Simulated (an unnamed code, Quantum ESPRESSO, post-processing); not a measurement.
```
Ballistic transmission: Cu(111) with five reversed steps (a twin lamella)
1.0
     2.57387    0.00000    0.00000
     1.28693    2.22904    0.00000
     0.00000    0.00000   39.92954
Cu
19
Direct
  0.00000 0.00000 0.00000
  0.33333 0.33333 0.05263
  0.66667 0.66667 0.10526
  0.00000 0.00000 0.15789
  0.33333 0.33333 0.21053
  0.66667 0.66667 0.26316
  0.33333 0.33333 0.31579
  0.00000 0.00000 0.36842
  0.66667 0.66667 0.42105
  0.33333 0.33333 0.47368
  0.00000 0.00000 0.52632
  0.33333 0.33333 0.57895
  0.66667 0.66667 0.63158
  0.00000 0.00000 0.68421
  0.33333 0.33333 0.73684
  0.66667 0.66667 0.78947
  0.00000 0.00000 0.84211
  0.33333 0.33333 0.89474
  0.66667 0.66667 0.94737
# method: plane-wave DFT, LDA, GBRV ultrasoft pseudopotentials (and 3 further levels or steps)
# program: Quantum ESPRESSO 7.5, the unnamed code and post-processing
# settings of one run: cutoff 40 Ry, smearing, Marzari-Vanderbilt smearing, smearing width 0.01 Ry, SCF threshold 1.00e-7 Ry, gbrv-lda-1.5 potentials, 11×11×1 k-mesh, mpi ranks 4, pools 4, omp threads 1
# notes: The mean rests on 14 distinct points, the heaviest weighing 0.12, and the mesh was not tested, so even the second digit is unsure. The geometry is as built, not relaxed, and the leads are short.
# conductance from T at the Fermi level, a cell (G₀ = 2e²/h): 0.850 G₀
# conductance per area: 1148 S/μm²
# lead channels per spin: 0.87
# the same conductance by the unnamed code: 0.853 G₀
```

Wall times in the study that this comes from, which may hold more runs than are used here (LDA, Cu, 19 atoms), on shared hosts:

| program | run | k-mesh | cutoff | hardware | wall time |
| --- | --- | --- | --- | --- | --- |
| unnamed code | SCF and transmission | 11×11×1 | 420 eV | 4 threads of Arm Neoverse V2 | 18 s |

Each time is that of one step. Some steps read the files of earlier runs, which need not all be listed here.

[Logs are printed without paths, hosts, clocks, repeated set-up lines and the standing remarks that a program may print on its own settings, such as how far it seeks lower states.]

[Hosts, paths, dates, database ids (printed as entryN), source tags and the programs' standing remarks are cut or masked in the printed files.]

[Maps of the electrostatic potential energy from the unnamed code leave out the sawtooth potential of an applied field or a dipole correction, so their vacuum need not be flat; planar profiles and work functions include it.]
